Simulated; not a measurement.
# Polarity and tunnelling in Zn/BeO/Ru, part 6 of 6

Both polarities of the barrier in Zn/BeO/Ru, relaxed and compared. The lower electrode is Zn hcp(0001), the upper one Ru hcp(0001); the barrier is BeO wurtzite(0001) (whole bilayers). In the first transport cell, after relaxation, the nearest pair of electrode and barrier is Zn–O at 2.13 Å, along the normal, at the lower face and Ru–Be at 2.68 Å, along the normal, at the upper one. All share a net of side 2.66 Å, which strains the lower electrode by +0.0 %, the upper one by -2.2 % and the barrier by -1.8 %, against typed lattice constants near PBE's. The first steps treat the bulk electrodes alone.

PBE DFT, plane waves, PAW files (the session's first sound run).

So far, transmission at the Fermi level (a spin, zone mean): step 5 (transmission over a wide range of energy, polarity O face on the lower …) 1.2e-4; step 6 (conductance on a fine mesh, polarity O face on the lower electrode, gap between …) 2.1e-4; step 8 (transmission over a wide range of energy, polarity Be face on the lower …) 2.1e-5.

## 9. Conductance, polarity Be face on the lower electrode, gap between the electrodes 11.76 Å

Level of this step: PBE DFT, plane waves, PAW files; ballistic transmission by layer matching between semi-infinite leads.

The conductance of the changed junction, on the mesh and energies of the first conductance run.

input.yaml

```yaml
crystal:
  lattice:
    - [2.66, 0.0, 0.0]
    - [-1.33, 2.3036275741, 0.0]
    - [0.0, 0.0, 72.655633381]
  atoms:
    - { symbol: Zn, position: [0.33333333, 0.66666667, 0.0963449037] }
    - { symbol: Zn, position: [0.0, 0.0, 0.1312532857] }
    - { symbol: Zn, position: [0.33333333, 0.66666667, 0.1661616677] }
    - { symbol: Zn, position: [0.0, 0.0, 0.2010700497] }
    - { symbol: Zn, position: [0.33333333, 0.66666667, 0.2359784317] }
    - { symbol: Zn, position: [0.0, 0.0, 0.2708868137] }
    - { symbol: Zn, position: [0.33333333, 0.66666667, 0.3057951958] }
    - { symbol: Zn, position: [0.0, 0.0, 0.3407035778] }
    - { symbol: Zn, position: [0.33333333, 0.66666667, 0.3756119598] }
    - { symbol: Zn, position: [0.0, 0.0, 0.4105203418] }
    - { symbol: Zn, position: [0.33333333, 0.66666667, 0.4436948795] }
    - { symbol: Be, position: [0.66666667, 0.33333333, 0.4772475563] }
    - { symbol: O, position: [0.0, 0.0, 0.4841648833] }
    - { symbol: Be, position: [0.0, 0.0, 0.5079717874] }
    - { symbol: O, position: [0.66666667, 0.33333333, 0.5147982474] }
    - { symbol: Be, position: [0.66666667, 0.33333333, 0.5385474893] }
    - { symbol: O, position: [0.0, 0.0, 0.5453828624] }
    - { symbol: Be, position: [0.0, 0.0, 0.5692708086] }
    - { symbol: O, position: [0.66666667, 0.33333333, 0.5756636318] }
    - { symbol: Ru, position: [0.66666667, 0.33333333, 0.6055822108] }
    - { symbol: Ru, position: [0.33333333, 0.66666667, 0.6342373952] }
    - { symbol: Ru, position: [0.66666667, 0.33333333, 0.6641726953] }
    - { symbol: Ru, position: [0.33333333, 0.66666667, 0.6941079954] }
    - { symbol: Ru, position: [0.66666667, 0.33333333, 0.7240432956] }
    - { symbol: Ru, position: [0.33333333, 0.66666667, 0.7539785957] }
    - { symbol: Ru, position: [0.66666667, 0.33333333, 0.7839138958] }
    - { symbol: Ru, position: [0.33333333, 0.66666667, 0.8138491959] }
    - { symbol: Ru, position: [0.66666667, 0.33333333, 0.8437844961] }
    - { symbol: Ru, position: [0.33333333, 0.66666667, 0.8737197962] }
    - { symbol: Ru, position: [0.66666667, 0.33333333, 0.9036550963] }
kpoints:
  mp_grid: { grid: [12, 12, 1] }
scf:
  occupations: { method: fermi_dirac, width: 0.1 }
  max_iter: 150
hamiltonian:
  xc: pbe
output:
  transmission:
    kmesh: [36, 36]
    e_range: [-0.26, 0.27]
    de: 0.0375
    leads: [[4, 6], [24, 26]]
```

Started as:

```bash
$ dft run input.yaml --threads 4 --pin off --max-ram 12288MiB --backend cpu --events-out ev --progress --plain --runs-dir out
```

Numbers of over 12 decimals in the logs are rounded to 6 here.

The log of the run:

```text
[...]
Crystal: 30 atoms, lattice volume = 445.208 Å³
Basis set: ecut = 420 eV, 8889 PW (Γ)
Bands: 204, of which v1, the nominal top of the filled ones, is band 170 counted from 1 (169 counted from 0)
Symmetry: 6 space group operations
[...]
k-points: 19 of 144 (time reversal used)
[...]
SCF iter   1: F=—  HF=-103825.315813 eV  |F-HF|=—  |Δ(HF+E_count)|=         —  Δρ=1.58e-2  dr2=3.01e2  ethr=1.77e-3  ⟨swp⟩=8.3  Hψ=18198  notcnv=0  defer=61
[...]
SCF iter  11: F=-103824.552628 eV  HF=-103824.552628 eV  |F-HF|=1.09e-8  |Δ(HF+E_count)|=   1.59e-9  Δρ=1.06e-6  dr2=1.33e-8  ethr=2.94e-11  ⟨swp⟩=16.1  Hψ=17529  notcnv=0
SCF 1 converged in 11 iterations: F = -103824.552628 eV  dr2 = 1.33e-8
[...]
transmission: 828 of 8255 steps passed
transmission: 1652 of 8255 steps passed
[...]
transmission: 8255 of 8255 steps passed
SCF converged after 11 iterations
Free energy (F): -103824.552628 eV
[...]
Internal energy: -103824.177509 eV  (E = F + TS)
E sigma→0 (E₀):  -103824.365069 eV
Entropy (-TS):   -0.375119 eV (-12.504 meV/atom)
Fermi energy:    12.542080 eV
[...]
--- Band table (eV; the first three rows and the last of 19) ---
  k-point 0: bands = [... 166 lower, 10.5580, 10.5580, 11.2955, 11.4198, 11.4198, 11.5444, 11.6410, 11.6410, ... 30 higher]
  k-point 1: bands = [... 166 lower, 10.6295, 10.7485, 10.9873, 11.1339, 11.2825, 11.2988, 11.5356, 11.6526, ... 30 higher]
  k-point 2: bands = [... 166 lower, 10.7848, 10.9681, 11.0185, 11.1718, 11.2136, 11.2238, 11.3165, 11.3403, ... 30 higher]
  k-point 18: bands = [... 166 lower, 13.1375, 13.1500, 13.1613, 13.2170, 13.3950, 13.3979, 13.4547, 13.4627, ... 30 higher]
--- Transmission ---
  basis      : 55 plane waves across, 65 finite elements along
  points     : 127, standing for a mesh of 36 x 36
[...]
filled         : 150.1 meV over the level at which it is neutral
    channels       : 6.026235e-1 a spin
[...]
slowest decay  : 0.0160 /Å at (0.3611, 0.0833)
[...]
filled         : 18.7 meV over the level at which it is neutral
    channels       : 1.325617e0 a spin
[...]
slowest decay  : 0.0309 /Å at (0.2500, 0.2500)
  junction   : crystal 0 to crystal 1, 19.11 to 53.00 Å
    transmission   : 2.909971e-5 a spin
[...]
resistance     : 2.6326e1 Ω µm² beyond half of each lead's own
```

Elapsed: 3.7 min, on 4 threads of Arm Neoverse V1, shared host; peak memory 2.7 GiB.

Numbers from this step:

```yaml
transmission_at_the_fermi_level_a_spin_zone_mean: 2.91e-5
channels_of_the_lower_lead: 0.6026
channels_of_the_upper_lead: 1.326
ballistic_conductance_of_the_lower_lead: 7.52e14 S/m²
ballistic_conductance_of_the_upper_lead: 1.67e15 S/m²
junction_conductance: 3.80e10 S/m²
error_estimates_by_source_in_the_log_s_order: 0.4, 3.2, 20.4, 135.7, 2.5 %
resistance_area_product_beyond_the_leads: 26.33 Ω um²
```

One spin. Table of transmission, zone mean by energy, zero at the Fermi level:

| energy (eV) | transmission, zone mean |
| --- | --- |
| -0.260 | 3.1e-5 |
| -0.223 | 3.0e-5 |
| -0.185 | 2.9e-5 |
| -0.147 | 2.9e-5 |
| -0.110 | 2.9e-5 |
| -0.072 | 2.9e-5 |
| -0.035 | 2.8e-5 |
| 0.003 | 2.9e-5 |
| 0.040 | 3.1e-5 |
| 0.077 | 3.3e-5 |
| 0.115 | 3.4e-5 |
| 0.152 | 3.5e-5 |
| 0.190 | 3.7e-5 |
| 0.228 | 4.6e-5 |
| 0.265 | 3.8e-5 |

One spin. Open channels, zone mean against energy, zero at the Fermi level:

```
energy (eV)  lower lead  upper lead
     -0.260       0.677        1.42
     -0.223       0.672        1.39
     -0.185       0.654        1.46
     -0.147       0.626        1.43
     -0.110       0.612        1.42
     -0.072       0.603        1.34
     -0.035       0.593        1.33
      0.003       0.603        1.33
      0.040       0.566        1.28
      0.077       0.573        1.33
      0.115       0.592        1.34
      0.152       0.620        1.30
      0.190       0.666        1.32
      0.228       0.672        1.32
      0.265       0.700        1.35
```

Transmission over k1 and k2. At 0.0025 eV from the Fermi level.

Ten even steps from '_' (0.00 × 1e-3) to '@' (1.22 × 1e-3), each cell a mean:
```
________________________________________________________________________
________________________________________________________________________
________________________________________________________________________
__________________________________..____________________________________
______________..______________________..________________________________
________________________________________________________________________
________________________________________________________________________
________________________________________________________________________
__________________________....________..________________________________
______________..__________..______--::..________________________________
____________________________..__..%%@@**____..__________..______________
________________..________________..++**..____..__________..____________
______________________________________..______..________________________
______________________________________..__....__________________________
________________________________________________________________________
________________________________________________________________________
__________________________________..______________________..____________
______________________________________..________________..______________
________________________________________________________________________
________________________________________________________________________
________________________________________________________________________
________________________________________________________________________
```
Columns: k1 (b1) from -0.5 to 0.472; rows upwards: k2 (b2) from -0.5 to 0.472.

G = 3.8e10 S/m² (1/G = 26.3 Ω µm²), 0.15 times the step before of this kind. The largest error estimate is 136 %, from the leads' potential steps. In the worse lead the potential repeats within 87 meV, which the program flags as too much for a lead, so G carries that doubt.

## 10. Electroresistance

This step: Tunnel electroresistance (G_up - G_down) / G_down from the conductances of both polarities, PBE DFT, plane waves, PAW files.

No new run: the two polarities are divided.

Numbers from this step:

| Item | Value |
| --- | --- |
| conductance, first polarity (S/m²) | 2.57e11 |
| conductance, second polarity (S/m²) | 3.80e10 |
| electroresistance | 580 % |

The two conductances carry error estimates of up to 65 % and 136 %, which the ratio inherits.

## 11. A check of the settings

This step: PBE DFT, plane waves, PAW files; ballistic transmission by layer matching between semi-infinite leads; changed: output.transmission.leads = [[0, 15], [1, 29]].

System of this step: Zn/BeO/Ru. The cell holds 30 atoms: 11 Zn, 4 O, 4 Be and 11 Ru. Its edges and angles: a = 2.660 Å, b = 2.660 Å, c = 73.002 Å, α = 90.0°, β = 90.0°, γ = 120.0°. Regions: left electrode, 11 atoms (11 Zn); barrier, 8 atoms (4 O and 4 Be); right electrode, 11 atoms (11 Ru). Vacuum lies along c.

The setting was drawn as a possible misstep, on purpose. Where the input is shown as a difference, that is against the step before, not the twin.

input.yaml

```yaml
crystal:
  lattice:
    - [2.66, 0.0, 0.0]
    - [-1.33, 2.3036275741, 0.0]
    - [0.0, 0.0, 73.0015144121]
  atoms:
    - { symbol: Zn, position: [0.33333333, 0.66666667, 0.0958884217] }
    - { symbol: Zn, position: [0.0, 0.0, 0.1306314079] }
    - { symbol: Zn, position: [0.33333333, 0.66666667, 0.1653743941] }
    - { symbol: Zn, position: [0.0, 0.0, 0.2001173802] }
    - { symbol: Zn, position: [0.33333333, 0.66666667, 0.2348603664] }
    - { symbol: Zn, position: [0.0, 0.0, 0.2696033526] }
    - { symbol: Zn, position: [0.33333333, 0.66666667, 0.3043463387] }
    - { symbol: Zn, position: [0.0, 0.0, 0.3390893249] }
    - { symbol: Zn, position: [0.33333333, 0.66666667, 0.3738323111] }
    - { symbol: Zn, position: [0.0, 0.0, 0.4085752972] }
    - { symbol: Zn, position: [0.33333333, 0.66666667, 0.4427311241] }
    - { symbol: O, position: [0.33333333, 0.66666667, 0.4719484392] }
    - { symbol: Be, position: [0.66666667, 0.33333333, 0.4786377681] }
    - { symbol: O, position: [0.66666667, 0.33333333, 0.5022297756] }
    - { symbol: Be, position: [0.33333333, 0.66666667, 0.5090968651] }
    - { symbol: O, position: [0.33333333, 0.66666667, 0.5326329427] }
    - { symbol: Be, position: [0.66666667, 0.33333333, 0.5395063156] }
    - { symbol: O, position: [0.66666667, 0.33333333, 0.5631208849] }
    - { symbol: Be, position: [0.33333333, 0.66666667, 0.569987263] }
    - { symbol: Ru, position: [0.33333333, 0.66666667, 0.6066936674] }
    - { symbol: Ru, position: [0.0, 0.0, 0.6359703777] }
    - { symbol: Ru, position: [0.33333333, 0.66666667, 0.6657638444] }
    - { symbol: Ru, position: [0.0, 0.0, 0.6955573112] }
    - { symbol: Ru, position: [0.33333333, 0.66666667, 0.7253507779] }
    - { symbol: Ru, position: [0.0, 0.0, 0.7551442446] }
    - { symbol: Ru, position: [0.33333333, 0.66666667, 0.7849377114] }
    - { symbol: Ru, position: [0.0, 0.0, 0.8147311781] }
    - { symbol: Ru, position: [0.33333333, 0.66666667, 0.8445246448] }
    - { symbol: Ru, position: [0.0, 0.0, 0.8743181116] }
    - { symbol: Ru, position: [0.33333333, 0.66666667, 0.9041115783] }
kpoints:
  mp_grid: { grid: [12, 12, 1] }
scf:
  occupations: { method: fermi_dirac, width: 0.1 }
  max_iter: 150
hamiltonian:
  xc: pbe
output:
  transmission:
    kmesh: [18, 18]
    e_range: [-4, 2]
    de: 0.1
    leads: [[0, 15], [1, 29]]
  dos: { projected: true, e_range: [-6, 5], de: 0.05 }
  write_potential: true
  write_density: true
  volumetric_format: npy
```

The log of the run:

```text
Error: inconsistent input (output.transmission.leads, crystal): the sites of the lead [0, 15] differ in their species, or no multiple of their step up to half the cell repeats the moments and Hubbard potentials there.
List the leads and leave barriers out. Name each by two sites of one ion a step apart, counted from 0. A search, which can't tell a lead from a barrier or a film with its gap, finds:
  [3, 5]  Zn2, period 5.0726 Å from a height of 14.04 Å
  [24, 26]  Ru2, period 4.3499 Å from a height of 52.56 Å
```

It took 0.06 s on 4 threads; peak memory 0.12 GiB.

The program refused the input before any cycle.

The program's message: “Error: inconsistent input (output.transmission.leads, crystal): the sites of the lead [0, 15] differ in their species, or no multiple of their step up to half the cell repeats the moments and Hubbard …”

The change that led to it: output.transmission.leads = [[0, 15], [1, 29]].

## 12. Summary of results

| Property | Result |
| --- | --- |
| conductance, O face on the lower electrode | 2.6e11 S/m² |
| conductance, Be face on the lower electrode | 3.8e10 S/m² |

In words: The two polarities differ in conductance by a factor of 6.8, the better conductor being «O face on the lower electrode», a contrast that the error estimates leave in doubt. The polarity here is that of growth: the two cells are two junctions, and whether a field could switch one into the other isn't tested. In the second cell the nearest pairs are Zn–Be at 2.88 Å, at a slant, too long for a bond, and Ru–O at 2.17 Å, along the normal, so the ratio mixes polarity with an open interface. The distance between the electrodes differs too: it is 11.97 against 11.76 Å. The program's largest error estimate on these conductances is 136 %, from the leads' potential steps, in the run that gave 3.8e10 S/m², so that value may be off by a large factor, and what is derived from it shares the doubt. In 2 of these 2 runs a lead's potential steps by more than 25 meV, which the program flags as too much. No spin-orbit coupling, phonons, disorder or image charges enter; the interfaces are ordered, one cell wide and lattice-matched by strain. Semilocal gaps are too small, which can bring a band edge of the barrier nearer to the Fermi level than it is.

[Logs are printed without paths, hosts, clocks, repeated set-up lines and the standing remarks that a program may print on its own settings, such as how far it seeks lower states.]

[Hosts, paths, dates, database ids (printed as entryN), source tags and the programs' standing remarks are cut or masked in the printed files.]
